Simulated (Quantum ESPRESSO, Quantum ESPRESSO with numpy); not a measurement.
# GaP: Seebeck coefficient, 600 K against p-type doping, fitted and tested on a withheld row

System: GaP, 1 P and 1 Ga in the cell, space group F-43m. Cell as run: a = 3.839, b = 3.839, c = 3.839 Å, angles 60.0, 60.0, 60.0°, 2 atoms. From the study “Carriers in GaP”.

Method: DFT PBEsol, scalar-relativistic, plane waves, GBRV ultrasoft pseudopotentials (Quantum ESPRESSO 7.5). Settings shared by all rows: cutoff 45 Ry. The valence top is 3-fold degenerate, so holes have several branches whose masses depend on direction. Spin–orbit coupling, left out here, would split a branch off, which lowers the hole density of states and the p-type Seebeck coefficient. Semilocal functionals usually give gaps that are too small, and light masses that are too light along with them. Spin–orbit coupling is left out, which can shift and split bands of the heavier elements.

Mean of the diagonal.

The table, with one value held back:

| p-type doping (cm⁻³) | Seebeck coefficient, 600 K (μV/K) |
| --- | --- |
| 1.000e17 | 830.8 |
| 1.000e18 | 632.4 |
| 3.000e18 | 537.8 |
| 1.000e19 | ? |
| 3.000e19 | 340.4 |
| 1.000e20 | 239.1 |
| 3.000e20 | 151.5 |
| 1.000e21 | 78.9 |

Choose a law, fit it, and give the withheld Seebeck coefficient, 600 K (p-type doping = 1.000e19 cm⁻³).

**Law.** For a non-degenerate semiconductor the Seebeck coefficient moves by (k/e) ln 10 = 198 μV/K for each decade of carriers, a straight line in log10 n. Only rows with |S| over 200 μV/K (a picked bound, near the onset of degeneracy) and past any maximum of |S| are used. In symbols, S = c0 + c1 log10 n, with Seebeck coefficient, 600 K in μV/K.

**Fit.** Least squares on 5 rows: the means are 18.5908 for log10 n and 516.1 for the value; the sums about the means are Sxx = 5.66383 and Sxy = -1117.86. So c1 = Sxy/Sxx = -197.368 and c0 = 516.1 − c1 × 18.5908 = 4185.32.

| p-type doping (cm⁻³) | log10 n | computed | fit | computed − fit |
| --- | --- | --- | --- | --- |
| 1.000e17 | 17 | 830.8 | 830.06 | 0.74 |
| 1.000e18 | 18 | 632.4 | 632.70 | -0.30 |
| 3.000e18 | 18.477 | 537.8 | 538.55 | -0.75 |
| 3.000e19 | 19.477 | 340.4 | 341.18 | -0.78 |
| 1.000e20 | 20 | 239.1 | 237.96 | 1.14 |

The slope is -197 μV/K a decade, 99 % of the non-degenerate 198.

**Prediction.** At p-type doping = 1.000e19 cm⁻³, log10 n = 19, so the law predicts 435.33 μV/K. The computed value is 434.3 μV/K, 1.03 below the prediction (0.2 % of it). The row lies between fitted rows, so this is an interpolation. The miss is 1.3 times the rms residual of the fit, 0.79.

Wall times in the study that this comes from, which may hold more runs than are used here (Quantum ESPRESSO's pw.x, PBEsol, GaP, 2 atoms, cutoff 45 Ry), all on 4 MPI ranks of Intel Xeon Platinum 8559C (Emerald Rapids), shared host:

| run | k-mesh | dense mesh | runs | wall time |
| --- | --- | --- | --- | --- |
| SCF | 6×6×6 | – | 1 | 3.4 s |
| cell relaxation | 8×8×8 | – | 1 | 14 s |
| SCF | 8×8×8 | – | 1 | 5.2 s |
| states at fixed density | 18×18×18 | 18×18×18 | 1 | 13 s |
| bands at fixed density | – | – | 4 | 2.7 to 13 s each |

Each time is that of one step. Some steps read the files of earlier runs, which need not all be listed here.

[Hosts, paths, dates, database ids (printed as entryN), source tags and the programs' standing remarks are cut or masked in the printed files.]
